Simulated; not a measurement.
# Simulated STM of Pt(100)-(2x1)-Au surface alloy, part 2 of 2

Aim: Tersoff-Hamann images and vacuum spectra of Pt(100)-(2x1)-Au surface alloy.

Plane-wave DFT, PBE-D3(BJ), built-in PAW (the session's first sound run).

So far, work function, upper face (eV): step 2 (relaxation) 5.45; step 3 (band densities for the images) 5.48.

## (4) Another functional: hamiltonian.xc = "r2scan"

This step: plane-wave DFT, r2SCAN, built-in PAW; Tersoff-Hamann images, but for the change named below.

The geometry is kept and the functional is r2SCAN; other changes against the main runs: but for the change named below files, cutoff 420 → 500 and no dispersion term, which doesn't act on the electrons.

File input.yaml:

```yaml
crystal:
  lattice:
    - [5.5437171645, 0.0, 0.0]
    - [0.0, 2.7718585823, 0.0]
    - [0.0, 0.0, 23.18]
  atoms:
    - { symbol: Pt, position: [0.25, 0.5, 0.3666954271] }
    - { symbol: Pt, position: [0.75, 0.5, 0.3666954271] }
    - { symbol: Pt, position: [0.0, 0.0, 0.4512510785] }
    - { symbol: Pt, position: [0.5, 0.0, 0.4512510785] }
    - { symbol: Pt, position: [0.2535300533, 0.5, 0.5364123802] }
    - { symbol: Pt, position: [0.7464699467, 0.5, 0.5364123802] }
    - { symbol: Pt, position: [0.0, 0.0, 0.6189528233] }
    - { symbol: Au, position: [0.5, 0.0, 0.6300390172] }
kpoints:
  mp_grid: { grid: [12, 22, 1] }
hamiltonian:
  xc: r2scan
scf:
  occupations: { method: fermi_dirac, width: 0.05 }
  convergence: { dr2_threshold: 1.0e-09 }
  n_extra_bands: 18
efield:
  axis: 3
  dipole_correction: true
  ramp_position: 0.97
  ramp_width: 0.06
output:
  band_densities: [{ e_range: [-0.7, 0] }, { e_range: [0, 0.7] }]
  write_potential: true
  write_density: true
  volumetric_format: npy
```

Run with:

```
$ dft run input.yaml --threads 4 --pin off --max-ram 6144MiB --backend cpu --events-out ev --progress --plain --runs-dir out
```

Wall time 6 min (4 threads of Arm Neoverse V1, shared host); peak memory 4.1 GiB; 24 min of CPU time.

Numbers from this step:

* energy at zero smearing: -100917.4106 eV
* work function, upper face: 5.530 eV
* work function, lower face: 5.734 eV
* dipole along the normal: 0.01728 e·Å
* decay constant at -0.7 V: 1.315 Å⁻¹
* decay constant at +0.7 V: 1.229 Å⁻¹
* step between the vacuum levels: -0.2035 eV

Tip height over the top atom over a1 and a2. Constant current at the density 1.191e-04 e/Å^3, sample bias -0.7 V.

Ten even steps from '0' (2.92 Å) to '9' (3.10 Å):
```
66544445689998764444556
65544345689998764334455
55543345678998754333455
55433334678988654333445
44432234578887643223344
44322223567877543222334
33321123466776532112233
33211112456666432111223
22210012346665421001122
22100001345655321000112
21100001345554321000112
21100001245554320000112
21100001345554321000112
22100001345655321000112
22210012346665421001122
33211112456666432111223
33321123466776532112233
44322223567877543222334
44432234578887643223344
55433334678988654333445
55543345678998754333455
65544345689998764334455
66544445689998764444556
66544445789999765444556
```
Columns: a1 from 0 to 0.978; rows upwards: a2 from 0 to 0.958.

Tip height over the top atom over a1 and a2. Constant current at the density 1.275e-04 e/Å^3, sample bias +0.7 V.

Values in Å, 12 rows by 16 columns, each cell a mean:
```
3.01 3.00 2.99 2.99 3.00 3.03 3.06 3.09 3.09 3.07 3.04 3.01 2.99 2.99 3.00 3.01
3.00 3.00 2.98 2.98 2.99 3.02 3.06 3.08 3.08 3.07 3.04 3.00 2.98 2.98 2.99 3.00
2.99 2.98 2.97 2.96 2.98 3.01 3.04 3.07 3.07 3.05 3.02 2.99 2.97 2.97 2.98 2.99
2.97 2.97 2.95 2.95 2.96 2.99 3.02 3.05 3.05 3.03 3.00 2.97 2.95 2.95 2.96 2.97
2.96 2.95 2.94 2.93 2.95 2.98 3.01 3.03 3.04 3.02 2.99 2.96 2.94 2.94 2.95 2.96
2.95 2.95 2.93 2.93 2.94 2.97 3.00 3.03 3.03 3.01 2.98 2.95 2.93 2.93 2.94 2.95
2.96 2.95 2.94 2.93 2.94 2.97 3.00 3.03 3.03 3.01 2.98 2.95 2.93 2.93 2.94 2.95
2.97 2.96 2.95 2.94 2.95 2.98 3.02 3.04 3.04 3.03 3.00 2.96 2.94 2.94 2.96 2.96
2.98 2.97 2.96 2.96 2.97 3.00 3.03 3.06 3.06 3.04 3.01 2.98 2.96 2.96 2.97 2.98
3.00 2.99 2.98 2.97 2.99 3.02 3.05 3.07 3.08 3.06 3.03 2.99 2.97 2.97 2.99 2.99
3.01 3.00 2.99 2.98 3.00 3.03 3.06 3.09 3.09 3.07 3.04 3.01 2.99 2.99 3.00 3.01
3.01 3.01 2.99 2.99 3.00 3.03 3.07 3.09 3.09 3.08 3.05 3.01 2.99 2.99 3.00 3.01
```
Columns: a1 from 0 to 0.978; rows upwards: a2 from 0 to 0.958.

The work function comes to 5.53 eV, +0.05 eV from the first level.

## (5) Another functional: hamiltonian.xc = "lda"

This step: plane-wave DFT, LDA, built-in PAW; Tersoff-Hamann images, but for the change named below.

The geometry is kept and the functional is LDA; other changes against the main runs: but for the change named below files and no dispersion term, which doesn't act on the electrons.

input.yaml: that of step 4 with these lines changed.

```diff
@@ -17,3 +17,3 @@
 hamiltonian:
-  xc: r2scan
+  xc: lda
 scf:
```

Run time: 2.1 min. Hardware: 4 threads; peak memory 2.8 GiB; 8.2 min of CPU time.

This step gave:

```
energy at zero smearing        : -98575.3771 eV
work function, upper face      : 5.878 eV
work function, lower face      : 6.044 eV
dipole along the normal        : 0.01411 e·Å
decay constant at -0.7 V       : 1.339 Å⁻¹
decay constant at +0.7 V       : 1.253 Å⁻¹
step between the vacuum levels : -0.1661 eV
```

Tip height over the top atom over a1 and a2. Constant current at the density 1.334e-04 e/Å^3, sample bias -0.7 V.

Ten even steps from '_' (2.91 Å) to '@' (3.08 Å):
```
%%%%##**====++**%%@@@@@@%%**++====**##%%
%%%%##++======**##@@@@@@##**======++##%%
%%##**++==--==++##%%@@%%##++==--==++**##
####**==------++**%%%%%%**++------==**##
****++==::::--==**######**==--::::==++**
**++==--::..::--++**##**++--::..::--==++
++++==::......--==++**++==--......::==++
====--::..__..::==++++++==::..__..::--==
====--..______::--==++==--::______..--==
====--..______::--==++==--::______..--==
====--..______::--==++==--::______..--==
====--::..__..::==++++++==::..__..::--==
++++==::......--==++**++==--......::==++
**++==--::..::--++**##**++--::..::--==++
****++==::::--==**######**==--::::==++**
####**==------++**%%%%%%**++------==**##
%%##**++==--==++##%%@@%%##++==--==++**##
%%%%##++======**##@@@@@@##**======++##%%
%%%%##**====++**%%@@@@@@%%**++====**##%%
%%%%##**++==++**%%@@@@@@%%**++==++**##%%
```
Columns: a1 from 0 to 0.95; rows upwards: a2 from 0 to 0.95.

Tip height over the top atom over a1 and a2. Constant current at the density 1.358e-04 e/Å^3, sample bias +0.7 V.

Values in Å, 12 rows by 16 columns, each cell a mean:
```
3.00 3.00 2.99 2.98 3.00 3.03 3.07 3.10 3.11 3.09 3.06 3.03 2.99 2.98 2.99 3.00
2.99 2.99 2.98 2.97 2.99 3.02 3.06 3.09 3.10 3.08 3.05 3.02 2.98 2.97 2.98 2.99
2.98 2.97 2.96 2.96 2.97 3.01 3.04 3.07 3.08 3.07 3.04 3.00 2.97 2.96 2.96 2.97
2.96 2.95 2.94 2.94 2.95 2.99 3.02 3.05 3.06 3.05 3.02 2.98 2.95 2.94 2.94 2.95
2.95 2.94 2.93 2.92 2.94 2.97 3.01 3.04 3.05 3.04 3.00 2.97 2.93 2.92 2.93 2.94
2.94 2.93 2.92 2.92 2.93 2.97 3.00 3.03 3.04 3.03 3.00 2.96 2.92 2.92 2.92 2.93
2.94 2.94 2.92 2.92 2.94 2.97 3.01 3.04 3.05 3.03 3.00 2.96 2.93 2.92 2.93 2.94
2.95 2.95 2.94 2.93 2.95 2.98 3.02 3.05 3.06 3.04 3.01 2.97 2.94 2.93 2.94 2.95
2.97 2.96 2.95 2.95 2.96 3.00 3.04 3.06 3.07 3.06 3.03 2.99 2.96 2.95 2.95 2.96
2.99 2.98 2.97 2.97 2.98 3.02 3.05 3.08 3.09 3.08 3.05 3.01 2.98 2.97 2.97 2.98
3.00 2.99 2.98 2.98 3.00 3.03 3.07 3.10 3.10 3.09 3.06 3.02 2.99 2.98 2.98 2.99
3.00 3.00 2.99 2.98 3.00 3.04 3.07 3.10 3.11 3.10 3.07 3.03 2.99 2.98 2.99 3.00
```
Columns: a1 from 0 to 0.95; rows upwards: a2 from 0 to 0.95.

The work function comes to 5.88 eV, +0.40 eV from the first level.

## (6) A changed input

This step: plane-wave DFT, PBE-D3(BJ), built-in PAW; Tersoff-Hamann images.

A run with a changed input: it repeats the earlier run that gave the images with kpoints.mp_grid.grid from [12, 22, 1] to [3, 6, 1]; its output block differs too.

input.yaml: that of step 5 with these lines changed.

```diff
@@ -15,5 +15,6 @@
 kpoints:
-  mp_grid: { grid: [12, 22, 1] }
+  mp_grid: { grid: [3, 6, 1] }
 hamiltonian:
-  xc: lda
+  xc: pbe
+  dispersion: d3bj
 scf:
```

Wall time 13 s (4 threads); peak memory 0.98 GiB; 46 s of CPU time.

| quantity | this run | earlier run | difference |
| --- | --- | --- | --- |
| work function, upper face (eV) | 5.414 | 5.475 | -0.061 |
| work function, lower face (eV) | 5.581 | 5.658 | -0.077 |
| dipole along the normal (e·Å) | 0.01422 | 0.01557 | -0.0014 |
| decay constant at -0.7 V (Å⁻¹) | 1.293 | 1.288 | 0.0049 |
| corrugation at -0.7 V, setpoint from 3 Å (Å) | 0.1962 | 0.1772 | 0.019 |
| decay constant at +0.7 V (Å⁻¹) | 1.212 | 1.196 | 0.016 |
| corrugation at +0.7 V, setpoint from 3 Å (Å) | 0.2046 | 0.2066 | -0.0021 |

What moves beyond 0.01 in its unit (for the dipole 0.5 % and 5e-5 e·Å, for corrugations under 0.1 Å a tenth of their size): dipole along the normal (-0.00135 e·Å), work function, lower face (-0.0771 eV), work function, upper face (-0.0612 eV), corrugation at -0.7 V, setpoint from 3 Å (+0.019 Å) and decay constant at +0.7 V (+0.0164 Å⁻¹).

The change shows in the results, which are not taken further.

## (7) The same run with other settings

Another changed input: it repeats the earlier run that gave the images with scf.occupations.method from fermi_dirac to methfessel_paxton and scf.occupations.width from 0.05 to 0.001; its output block differs too.

input.yaml: that of step 6 with these lines changed.

```diff
@@ -15,3 +15,3 @@
 kpoints:
-  mp_grid: { grid: [3, 6, 1] }
+  mp_grid: { grid: [12, 22, 1] }
 hamiltonian:
@@ -20,3 +20,3 @@
 scf:
-  occupations: { method: fermi_dirac, width: 0.05 }
+  occupations: { method: methfessel_paxton, width: 0.001 }
   convergence: { dr2_threshold: 1.0e-09 }
```

Wall time 2.6 min (4 threads); peak memory 2.8 GiB; 10 min of CPU time.

This step gave:

```
work function, upper face      : 5.481 eV
work function, lower face      : 5.666 eV
dipole along the normal        : 0.01567 e·Å
decay constant at -0.7 V       : 1.288 Å⁻¹
decay constant at +0.7 V       : 1.196 Å⁻¹
step between the vacuum levels : -0.1845 eV
```

Tip height over the top atom over a1 and a2. Constant current at the density 1.468e-04 e/Å^3, sample bias -0.7 V.

Ten even steps from '_' (2.91 Å) to '@' (3.09 Å):
```
%%%%##**====++**%%@@@@@@%%**++====**##%%
%%%%##++======**%%@@@@@@%%**======++##%%
####**++==--==++##%%@@%%##++==--==++**##
####++==------++**%%%%%%**++------==++##
****++==::::--==**######**==--::::==++**
++++==--::..::--++**##**++--::..::--==++
++==--::......--==++**++==--......::--==
====--::____..::==++++++==::..____::--==
==--::..______::--==++==--::______..::--
==--::..______::--==++==--::______..::--
==--::..______::--==++==--::______..::--
====--::____..::==++++++==::..____::--==
++==--::......--==++**++==--......::--==
++++==--::..::--++**##**++--::..::--==++
****++==::::--==**######**==--::::==++**
####++==------++**%%%%%%**++------==++##
####**++==--==++##%%@@%%##++==--==++**##
%%%%##++======**%%@@@@@@%%**======++##%%
%%%%##**====++**%%@@@@@@%%**++====**##%%
%%%%##**====++**%%@@@@@@%%**++====**##%%
```
Columns: a1 from 0 to 0.95; rows upwards: a2 from 0 to 0.95.

Tip height over the top atom over a1 and a2. Constant current at the density 1.528e-04 e/Å^3, sample bias +0.7 V.

Ten even steps from '_' (2.91 Å) to '@' (3.12 Å):
```
====------==++##%%@@@@@@%%##++==------==
====--------++**%%@@@@@@%%**++--------==
==------::--==**##%%@@%%##**==--::------
------::::--==**##%%%%%%##**==--::::----
--::::::..::--++**%%%%%%**++--::..::::::
::::........--==**######**==--........::
::....____..::==++**##**++==::..____....
......______::--++******++--::______....
....________..--++******++--..________..
....________..--++******++--..________..
....________..--++******++--..________..
......______::--++******++--::______....
::....____..::==++**##**++==::..____....
::::........--==**######**==--........::
--::::::..::--++**%%%%%%**++--::..::::::
------::::--==**##%%%%%%##**==--::::----
==------::--==**##%%@@%%##**==--::------
====--------++**%%@@@@@@%%**++--------==
====------==++##%%@@@@@@%%##++==------==
======----==++##%%@@@@@@%%##++==----====
```
Columns: a1 from 0 to 0.95; rows upwards: a2 from 0 to 0.95.

| quantity | this run | earlier run | difference |
| --- | --- | --- | --- |
| work function, upper face (eV) | 5.481 | 5.475 | 0.0060 |
| work function, lower face (eV) | 5.666 | 5.658 | 0.0072 |
| dipole along the normal (e·Å) | 0.01567 | 0.01557 | 1.0e-4 |
| decay constant at -0.7 V (Å⁻¹) | 1.288 | 1.288 | 3.2e-4 |
| corrugation at -0.7 V, setpoint from 3 Å (Å) | 0.1777 | 0.1772 | 5.3e-4 |
| decay constant at +0.7 V (Å⁻¹) | 1.196 | 1.196 | 7.2e-4 |
| corrugation at +0.7 V, setpoint from 3 Å (Å) | 0.2062 | 0.2066 | -4.8e-4 |

What moves beyond 0.01 in its unit (for the dipole 0.5 % and 5e-5 e·Å, for corrugations under 0.1 Å a tenth of their size): dipole along the normal (+0.0001 e·Å).

## (8) Summary of results

- work function: 5.48 eV
- filled states, sample bias -0.2 V, setpoint the mean density at 3 Å: corrugation 0.21 Å, highest over Au
- filled states, sample bias -0.2 V, setpoint the mean density at 4.5 Å: corrugation 0.098 Å, highest over Au
- filled states, sample bias -0.7 V, setpoint the mean density at 3 Å: corrugation 0.18 Å, highest over Au
- filled states, sample bias -0.7 V, setpoint the mean density at 4.5 Å: corrugation 0.059 Å, highest over Au
- filled states, sample bias -1.5 V, setpoint the mean density at 3 Å: corrugation 0.17 Å, highest over Au
- filled states, sample bias -1.5 V, setpoint the mean density at 4.5 Å: corrugation 0.061 Å, highest over Au
- empty states, sample bias +0.2 V, setpoint the mean density at 3 Å: corrugation 0.17 Å, highest over Au
- empty states, sample bias +0.2 V, setpoint the mean density at 4.5 Å: corrugation 0.057 Å, highest over Au
- empty states, sample bias +0.7 V, setpoint the mean density at 3 Å: corrugation 0.21 Å, highest over Au
- empty states, sample bias +0.7 V, setpoint the mean density at 4.5 Å: corrugation 0.083 Å, highest over Au
- empty states, sample bias +1.5 V, setpoint the mean density at 3 Å: corrugation 0.26 Å, highest over Au
- empty states, sample bias +1.5 V, setpoint the mean density at 4.5 Å: corrugation 0.14 Å, highest over Au

What this shows: The bright spots lie over Au in the filled states and over Au in the empty states, with corrugations from 0.057 to 0.26 Å. Between 3 and 5 Å the density falls as exp(−2κz) with κ from 1.15 to 1.33 Å⁻¹, so the current drops by a factor of 9.9 to 14 per ångström. The Tersoff-Hamann model takes an s-wave tip and leaves out forces between tip and sample. The in-plane cell was held at the value typed in, not relaxed. Spin-orbit coupling is left out, which matters for the bands of elements this heavy.

[Logs are printed without paths, hosts, clocks, repeated set-up lines and the standing remarks that a program may print on its own settings, such as how far it seeks lower states.]

[Hosts, paths, dates, database ids (printed as entryN), source tags and the programs' standing remarks are cut or masked in the printed files.]
